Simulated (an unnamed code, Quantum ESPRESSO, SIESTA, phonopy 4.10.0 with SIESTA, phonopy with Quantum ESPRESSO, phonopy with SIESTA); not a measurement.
# CsIn (Fm-3m): what a setting does to phonons from forces, part 2 of 3

Which setting is enough for the force constants of CsIn (Fm-3m)?

Quantum ESPRESSO 7.5; DFT LDA, scalar-relativistic, plane waves, JTH PAW pseudopotentials (first level; the others are named where they enter).

So far, highest optical zone-centre mode (no LO-TO term) (cm⁻¹): step 5 (from forces to phonons, Quantum ESPRESSO LDA (own cell)) 70.6; step 7 (force constants by phonopy, shift 0.02 Å) 85.7.

The structure was built from a prototype and need not be the compound's stable phase.

## Step 9: Displaced cells, shift 0.001 Å

Level of this step: DFT LDA, numerical atomic orbitals (DZ), PseudoDojo norm-conserving pseudopotentials converted to PSML (SIESTA).

Contents of forces.py:

```python
import os
import numpy as np
from ase.io import read, write
from ase.units import Rydberg
from ase.calculators.siesta import Siesta
from ase.calculators.siesta.parameters import Species
from glob import glob

def calculator(label):
    return Siesta(label='siesta', directory=label, command='mpirun -n 2 siesta < PREFIX.fdf > PREFIX.out', xc='PW92', basis_set='DZ',
                  energy_shift=0.002 * Rydberg, mesh_cutoff=800 * Rydberg, spin='non-polarized', pseudo_path=os.path.abspath('pseudo'), symlink_pseudos=True,
                  species=[Species(symbol=e, basis_set='DZ', pseudopotential=e + '.psml') for e in ['Cs', 'In']],
                  fdf_arguments={'kgrid.MonkhorstPack': ['10 0 0 0.0', '0 10 0 0.0', '0 0 10 0.0'], 'SCF.DM.Tolerance': 1e-6, 'MaxSCFIterations': 200, 'SCF.MustConverge': True,
                                 'ElectronicTemperature': '0.1 eV', 'SCF.Mixer.Weight': 0.2, 'SCF.Mixer.History': 8, 'Diag.ParallelOverK': True,
                                 'Grid.CellSampling': ['0.5 0.5 0.0', '0.5 0.0 0.5', '0.0 0.5 0.5']})

forces = []
for name in sorted(glob('POSCAR-*')):
    atoms = read(name, format='vasp')
    atoms.calc = calculator(name.replace('POSCAR', 'disp'))
    forces.append(atoms.get_forces())
    print(name, 'energy', round(atoms.get_potential_energy(), 6), 'eV  largest force', round(float(abs(forces[-1]).max()), 5), 'eV/A', flush=True)
np.save('forces.npy', np.array(forces))
```

Contents of POSCAR:

```
Cs In
 1.0000000000000000
     0.0000000000000000    3.7272402999999987    3.7272402999999978
     3.7272402999999983    0.0000000000000000    3.7272402999999983
     3.7272402999999983    3.7272402999999992    0.0000000000000000
 Cs  In 
   1   1
Direct
  0.0000000000000000  0.0000000000000000 -0.0000000000000000
  0.5000000000000001  0.5000000000000000  0.4999999999999999
```

Contents of displace.py:

```python
import phonopy
from phonopy.interface.calculator import read_crystal_structure, write_supercells_with_displacements

cell, info = read_crystal_structure('POSCAR', interface_mode='vasp')
ph = phonopy.Phonopy(cell, supercell_matrix=[1, 1, 1], primitive_matrix='P')
ph.generate_displacements(distance=0.001)
write_supercells_with_displacements('vasp', ph.supercell, ph.supercells_with_displacements)
ph.save('phonopy_disp.yaml')
print(len(ph.supercells_with_displacements), 'displaced supercells of', len(ph.supercell), 'atoms')
```

On the command line:

```sh
> python displace.py
> python forces.py
```

Log:

```text
POSCAR-001 energy -2438.7171 eV  largest force 0.00118 eV/A
POSCAR-002 energy -2438.717101 eV  largest force 0.00118 eV/A
```

The largest force component is 0.0012 eV/Å; forces this small want a tight SCF.

## Step 10: From forces to phonons, shift 0.001 Å

Contents of phonons.py:

```python
import numpy as np
import phonopy

ph = phonopy.load('phonopy_disp.yaml', produce_fc=False, is_nac=False)
f = np.load('forces.npy')
ph.forces = f - f.mean(axis=1, keepdims=True)
ph.produce_force_constants()
ph.symmetrize_force_constants()
ph.run_qpoints([[0, 0, 0]])
print('THz', np.round(ph.qpoints.frequencies[0], 3))
ph.set_irreps([0, 0, 0], degeneracy_tolerance=0.05)
ph.show_irreps()
```

On the command line:

```sh
> python phonons.py
```

Log:

```text
THz [0.    0.    0.    2.571 2.571 2.571]

-------------------------------
  Irreducible representations
-------------------------------
q-point: [0. 0. 0.]
Point group: m-3m
Point group at q-point: m-3m

Original rotation matrices:

     1         2         3         4         5         6
 --------  --------  --------  --------  --------  --------
  1  0  0  -1  0  0   1  1  1  -1 -1 -1   0  1  0   0 -1  0
  0  1  0   0 -1  0   0  0 -1   0  0  1   1  0  0  -1  0  0
  0  0  1   0  0 -1  -1  0  0   1  0  0  -1 -1 -1   1  1  1

     7         8         9        10        11        12
 --------  --------  --------  --------  --------  --------
[...]
13        14        15        16        17        18
 --------  --------  --------  --------  --------  --------
[...]
37        38        39        40        41        42
[...]
43        44        45        46        47        48
[...]
Transformation matrix:

 0.000  0.500  0.500
 0.500  0.000  0.500
 0.500  0.500  0.000

Rotation matrices after transformation matrix:

[...]
C4        S4       C4^2       sgh       C2        sgd
[...]
C4^2       sgh       C2        sgd       C3        S6
[...]
C2        sgd       C3        S6        C4        S4
[...]
C3        S6        C2        sgd       C3        S6
[...]
C4        S4        C3        S6        C4        S4
[...]
C3        S6        C2        sgd       C3        S6
 --------  --------  --------  --------  --------  --------
[...]
C2        sgd       C3        S6        C4        S4
 --------  --------  --------  --------  --------  --------
[...]
0  0 -1   0  0  1   0  0 -1   0  0  1   0  0 -1   0  0  1
  0 -1  0   0  1  0  -1  0  0   1  0  0   0  1  0   0 -1  0

Character table:

  1 (  -0.000): T1u
    ( 3,   0.0) ( 3, 180.0) ( 1,   0.0) ( 1, 180.0) ( 1, 180.0) ( 1,   0.0)
    ( 1,   0.0) ( 1, 180.0) ( 1, 180.0) ( 1,   0.0) ( 1, 180.0) ( 1,   0.0)
    ( 1, 180.0) ( 1,   0.0) ( 1, 180.0) ( 1,   0.0) ( 0,   0.0) ( 0,   0.0)
[...]
4 (   2.571): T1u
[...]
( 0,   0.0) ( 0,   0.0) ( 1, 180.0) ( 1,   0.0) ( 0,   0.0) ( 0,   0.0)
    ( 1, 180.0) ( 1,   0.0) ( 0,   0.0) ( 0,   0.0) ( 1,   0.0) ( 1, 180.0)
```

The highest optical mode goes from 71 cm⁻¹ in the first run to 86 cm⁻¹ in the same cell.

## Step 11: The two compared: Quantum ESPRESSO LDA JTH PAW 40 (own cell) and SIESTA LDA DZ, shift 0.001 A

Numbers from this step:

| Item | Value |
| --- | --- |
| root-mean-square difference | 15.16 cm⁻¹ |
| largest difference | 15.16 cm⁻¹ |

Optical modes, paired by symmetry label. Frequencies side by side, by row:

| q (reciprocal lattice) | mode | Quantum ESPRESSO LDA JTH PAW 40 (own cell) (cm⁻¹) | SIESTA LDA DZ, shift 0.001 A (cm⁻¹) |
| --- | --- | --- | --- |
| 0 0 0 | 4 | 70.59 | 85.75 |
| 0 0 0 | 5 | 70.59 | 85.75 |
| 0 0 0 | 6 | 70.59 | 85.75 |

The largest difference on the solved modes is 15.2 cm⁻¹, 21 % of the first level's highest frequency, on a mode that goes from 71 to 86 cm⁻¹.

## Step 12: Displaced cells, shift 0.005 Å

forces.py is that of step 9.

POSCAR is that of step 9.

displace.py, as its differences from that of step 9:

```diff
@@ -5,3 +5,3 @@
 ph = phonopy.Phonopy(cell, supercell_matrix=[1, 1, 1], primitive_matrix='P')
-ph.generate_displacements(distance=0.001)
+ph.generate_displacements(distance=0.005)
 write_supercells_with_displacements('vasp', ph.supercell, ph.supercells_with_displacements)
```

On the command line:

```sh
> python displace.py
> python forces.py
```

Log:

```text
POSCAR-001 energy -2438.71708 eV  largest force 0.00589 eV/A
POSCAR-002 energy -2438.71708 eV  largest force 0.00588 eV/A
```

The largest force component is 0.0059 eV/Å.

## Step 13: From forces to phonons, shift 0.005 Å

phonons.py is that of step 10.

On the command line:

```sh
> python phonons.py
```

Log:

```text
THz [-0.     0.     0.     2.568  2.568  2.568]

-------------------------------
  Irreducible representations
-------------------------------
q-point: [0. 0. 0.]
Point group: m-3m
Point group at q-point: m-3m

Original rotation matrices:

     1         2         3         4         5         6
 --------  --------  --------  --------  --------  --------
  1  0  0  -1  0  0   1  1  1  -1 -1 -1   0  1  0   0 -1  0
  0  1  0   0 -1  0   0  0 -1   0  0  1   1  0  0  -1  0  0
  0  0  1   0  0 -1  -1  0  0   1  0  0  -1 -1 -1   1  1  1

     7         8         9        10        11        12
 --------  --------  --------  --------  --------  --------
[...]
13        14        15        16        17        18
 --------  --------  --------  --------  --------  --------
[...]
37        38        39        40        41        42
[...]
43        44        45        46        47        48
[...]
Transformation matrix:

 0.000  0.500  0.500
 0.500  0.000  0.500
 0.500  0.500  0.000

[...]
C4        S4       C4^2       sgh       C2        sgd
[...]
C4^2       sgh       C2        sgd       C3        S6
[...]
C2        sgd       C3        S6        C4        S4
[...]
C3        S6        C2        sgd       C3        S6
[...]
C4        S4        C3        S6        C4        S4
[...]
C3        S6        C2        sgd       C3        S6
 --------  --------  --------  --------  --------  --------
[...]
C2        sgd       C3        S6        C4        S4
 --------  --------  --------  --------  --------  --------
[...]
0  0 -1   0  0  1   0  0 -1   0  0  1   0  0 -1   0  0  1
  0 -1  0   0  1  0  -1  0  0   1  0  0   0  1  0   0 -1  0

Character table:

  1 (  -0.000): T1u
    ( 3,   0.0) ( 3, 180.0) ( 1,   0.0) ( 1, 180.0) ( 1, 180.0) ( 1,   0.0)
    ( 1,   0.0) ( 1, 180.0) ( 1, 180.0) ( 1,   0.0) ( 1, 180.0) ( 1,   0.0)
    ( 1, 180.0) ( 1,   0.0) ( 1, 180.0) ( 1,   0.0) ( 0,   0.0) ( 0,   0.0)
[...]
4 (   2.568): T1u
[...]
( 0,   0.0) ( 0,   0.0) ( 1, 180.0) ( 1,   0.0) ( 0,   0.0) ( 0,   0.0)
    ( 1, 180.0) ( 1,   0.0) ( 0,   0.0) ( 0,   0.0) ( 1,   0.0) ( 1, 180.0)
```

The highest optical mode goes from 71 cm⁻¹ in the first run to 86 cm⁻¹ in the same cell.

## Step 14: Side by side: Quantum ESPRESSO LDA JTH PAW 40 (own cell) and SIESTA LDA DZ, shift 0.005 A

Worked out from the results:

```yaml
root_mean_square_difference: 15.08 cm⁻¹
largest_difference: 15.08 cm⁻¹
```

Optical modes, paired by symmetry label. Frequencies side by side, by row:

| q (reciprocal lattice) | mode | Quantum ESPRESSO LDA JTH PAW 40 (own cell) (cm⁻¹) | SIESTA LDA DZ, shift 0.005 A (cm⁻¹) |
| --- | --- | --- | --- |
| 0 0 0 | 4 | 70.59 | 85.67 |
| 0 0 0 | 5 | 70.59 | 85.67 |
| 0 0 0 | 6 | 70.59 | 85.67 |

The largest difference on the solved modes is 15.1 cm⁻¹, 21 % of the first level's highest frequency, on a mode that goes from 71 to 86 cm⁻¹.

## Step 15: Displaced cells, shift 0.05 Å

forces.py is that of step 12.

POSCAR is that of step 12.

displace.py, as its differences from that of step 12:

```diff
@@ -5,3 +5,3 @@
 ph = phonopy.Phonopy(cell, supercell_matrix=[1, 1, 1], primitive_matrix='P')
-ph.generate_displacements(distance=0.005)
+ph.generate_displacements(distance=0.05)
 write_supercells_with_displacements('vasp', ph.supercell, ph.supercells_with_displacements)
```

On the command line:

```sh
> python displace.py
> python forces.py
```

Log:

```text
POSCAR-001 energy -2438.715011 eV  largest force 0.05886 eV/A
POSCAR-002 energy -2438.715012 eV  largest force 0.05887 eV/A
```

The largest force component is 0.059 eV/Å.

## Step 16: From forces to phonons, shift 0.05 Å

phonons.py is that of step 13.

On the command line:

```sh
> python phonons.py
```

Log:

```text
THz [0.   0.   0.   2.57 2.57 2.57]

-------------------------------
  Irreducible representations
-------------------------------
q-point: [0. 0. 0.]
Point group: m-3m
Point group at q-point: m-3m

Original rotation matrices:

     1         2         3         4         5         6
 --------  --------  --------  --------  --------  --------
  1  0  0  -1  0  0   1  1  1  -1 -1 -1   0  1  0   0 -1  0
  0  1  0   0 -1  0   0  0 -1   0  0  1   1  0  0  -1  0  0
  0  0  1   0  0 -1  -1  0  0   1  0  0  -1 -1 -1   1  1  1

     7         8         9        10        11        12
 --------  --------  --------  --------  --------  --------
[...]
13        14        15        16        17        18
 --------  --------  --------  --------  --------  --------
[...]
37        38        39        40        41        42
[...]
43        44        45        46        47        48
[...]
Transformation matrix:

 0.000  0.500  0.500
 0.500  0.000  0.500
 0.500  0.500  0.000

Rotation matrices after transformation matrix:

[...]
C4        S4       C4^2       sgh       C2        sgd
[...]
C4^2       sgh       C2        sgd       C3        S6
[...]
C2        sgd       C3        S6        C4        S4
[...]
C3        S6        C2        sgd       C3        S6
[...]
C4        S4        C3        S6        C4        S4
[...]
C3        S6        C2        sgd       C3        S6
 --------  --------  --------  --------  --------  --------
[...]
C2        sgd       C3        S6        C4        S4
 --------  --------  --------  --------  --------  --------
[...]
0  0 -1   0  0  1   0  0 -1   0  0  1   0  0 -1   0  0  1
  0 -1  0   0  1  0  -1  0  0   1  0  0   0  1  0   0 -1  0

Character table:

  1 (  -0.000): T1u
    ( 3,   0.0) ( 3, 180.0) ( 1,   0.0) ( 1, 180.0) ( 1, 180.0) ( 1,   0.0)
    ( 1,   0.0) ( 1, 180.0) ( 1, 180.0) ( 1,   0.0) ( 1, 180.0) ( 1,   0.0)
    ( 1, 180.0) ( 1,   0.0) ( 1, 180.0) ( 1,   0.0) ( 0,   0.0) ( 0,   0.0)
[...]
4 (   2.570): T1u
[...]
( 0,   0.0) ( 0,   0.0) ( 1, 180.0) ( 1,   0.0) ( 0,   0.0) ( 0,   0.0)
    ( 1, 180.0) ( 1,   0.0) ( 0,   0.0) ( 0,   0.0) ( 1,   0.0) ( 1, 180.0)
```

The highest optical mode goes from 71 cm⁻¹ in the first run to 86 cm⁻¹ in the same cell.

## Step 17: The two compared: Quantum ESPRESSO LDA JTH PAW 40 (own cell) and SIESTA LDA DZ, shift 0.05 A

Worked out from the results:

| Property | Result |
| --- | --- |
| root-mean-square difference | 15.13 cm⁻¹ |
| largest difference | 15.13 cm⁻¹ |

Optical modes, paired by symmetry label. Frequencies side by side, by row:

```
q (reciprocal lattice)  mode  Quantum ESPRESSO LDA JTH PAW 40 (own cell) (cm⁻¹)  SIESTA LDA DZ, shift 0.05 A (cm⁻¹)
                 0 0 0     4                                              70.59                               85.72
                 0 0 0     5                                              70.59                               85.72
                 0 0 0     6                                              70.59                               85.72
```

The largest difference on the solved modes is 15.1 cm⁻¹, 21 % of the first level's highest frequency, on a mode that goes from 71 to 86 cm⁻¹.

## Step 18: Displaced cells, shift 0.1 Å

forces.py is that of step 15.

POSCAR is that of step 15.

displace.py, as its differences from that of step 15:

```diff
@@ -5,3 +5,3 @@
 ph = phonopy.Phonopy(cell, supercell_matrix=[1, 1, 1], primitive_matrix='P')
-ph.generate_displacements(distance=0.05)
+ph.generate_displacements(distance=0.1)
 write_supercells_with_displacements('vasp', ph.supercell, ph.supercells_with_displacements)
```

On the command line:

```sh
> python displace.py
> python forces.py
```

Log:

```text
POSCAR-001 energy -2438.708732 eV  largest force 0.11778 eV/A
POSCAR-002 energy -2438.708734 eV  largest force 0.11777 eV/A
```

The largest force component is 0.12 eV/Å.

## Step 19: Force constants by phonopy, shift 0.1 Å

phonons.py is that of step 16.

On the command line:

```sh
> python phonons.py
```

Log:

```text
THz [-0.     0.     0.     2.571  2.571  2.571]

-------------------------------
  Irreducible representations
-------------------------------
q-point: [0. 0. 0.]
Point group: m-3m
Point group at q-point: m-3m

Original rotation matrices:

     1         2         3         4         5         6
 --------  --------  --------  --------  --------  --------
  1  0  0  -1  0  0   1  1  1  -1 -1 -1   0  1  0   0 -1  0
  0  1  0   0 -1  0   0  0 -1   0  0  1   1  0  0  -1  0  0
  0  0  1   0  0 -1  -1  0  0   1  0  0  -1 -1 -1   1  1  1

     7         8         9        10        11        12
 --------  --------  --------  --------  --------  --------
[...]
13        14        15        16        17        18
 --------  --------  --------  --------  --------  --------
[...]
37        38        39        40        41        42
[...]
43        44        45        46        47        48
[...]
Transformation matrix:

 0.000  0.500  0.500
 0.500  0.000  0.500
 0.500  0.500  0.000

[...]
C4        S4       C4^2       sgh       C2        sgd
[...]
C4^2       sgh       C2        sgd       C3        S6
[...]
C2        sgd       C3        S6        C4        S4
[...]
C3        S6        C2        sgd       C3        S6
[...]
C4        S4        C3        S6        C4        S4
[...]
C3        S6        C2        sgd       C3        S6
 --------  --------  --------  --------  --------  --------
[...]
C2        sgd       C3        S6        C4        S4
 --------  --------  --------  --------  --------  --------
[...]
0  0 -1   0  0  1   0  0 -1   0  0  1   0  0 -1   0  0  1
  0 -1  0   0  1  0  -1  0  0   1  0  0   0  1  0   0 -1  0

Character table:

  1 (   0.000): T1u
    ( 3,   0.0) ( 3, 180.0) ( 1,   0.0) ( 1, 180.0) ( 1, 180.0) ( 1,   0.0)
    ( 1,   0.0) ( 1, 180.0) ( 1, 180.0) ( 1,   0.0) ( 1, 180.0) ( 1,   0.0)
    ( 1, 180.0) ( 1,   0.0) ( 1, 180.0) ( 1,   0.0) ( 0,   0.0) ( 0,   0.0)
[...]
4 (   2.571): T1u
[...]
( 0,   0.0) ( 0,   0.0) ( 1, 180.0) ( 1,   0.0) ( 0,   0.0) ( 0,   0.0)
    ( 1, 180.0) ( 1,   0.0) ( 0,   0.0) ( 0,   0.0) ( 1,   0.0) ( 1, 180.0)
```

The highest optical mode goes from 71 cm⁻¹ in the first run to 86 cm⁻¹ in the same cell.

## Step 20: Side by side: Quantum ESPRESSO LDA JTH PAW 40 (own cell) and SIESTA LDA DZ, shift 0.1 A

Numbers from this step:

- root-mean-square difference: 15.16 cm⁻¹
- largest difference: 15.16 cm⁻¹

Optical modes, paired by symmetry label. Frequencies side by side, by row:

| q (reciprocal lattice) | mode | Quantum ESPRESSO LDA JTH PAW 40 (own cell) (cm⁻¹) | SIESTA LDA DZ, shift 0.1 A (cm⁻¹) |
| --- | --- | --- | --- |
| 0 0 0 | 4 | 70.59 | 85.75 |
| 0 0 0 | 5 | 70.59 | 85.75 |
| 0 0 0 | 6 | 70.59 | 85.75 |

The largest difference on the solved modes is 15.2 cm⁻¹, 21 % of the first level's highest frequency, on a mode that goes from 71 to 86 cm⁻¹.

## Step 21: Forces on displaced atoms, shift 0.2 Å

forces.py is that of step 18.

POSCAR is that of step 18.

displace.py, as its differences from that of step 18:

```diff
@@ -5,3 +5,3 @@
 ph = phonopy.Phonopy(cell, supercell_matrix=[1, 1, 1], primitive_matrix='P')
-ph.generate_displacements(distance=0.1)
+ph.generate_displacements(distance=0.2)
 write_supercells_with_displacements('vasp', ph.supercell, ph.supercells_with_displacements)
```

On the command line:

```sh
> python displace.py
> python forces.py
```

Log:

```text
POSCAR-001 energy -2438.683575 eV  largest force 0.23632 eV/A
POSCAR-002 energy -2438.683576 eV  largest force 0.23632 eV/A
```

The largest force component is 0.24 eV/Å.

(Part 2 of 3 ends here.)

[Host names and launcher messages were left out of these logs when they were recorded.]

[Logs are printed without paths, hosts, clocks, repeated set-up lines and the standing remarks that a program may print on its own settings, such as how far it seeks lower states.]

[Hosts, paths, dates, database ids (printed as entryN), source tags and the programs' standing remarks are cut or masked in the printed files.]
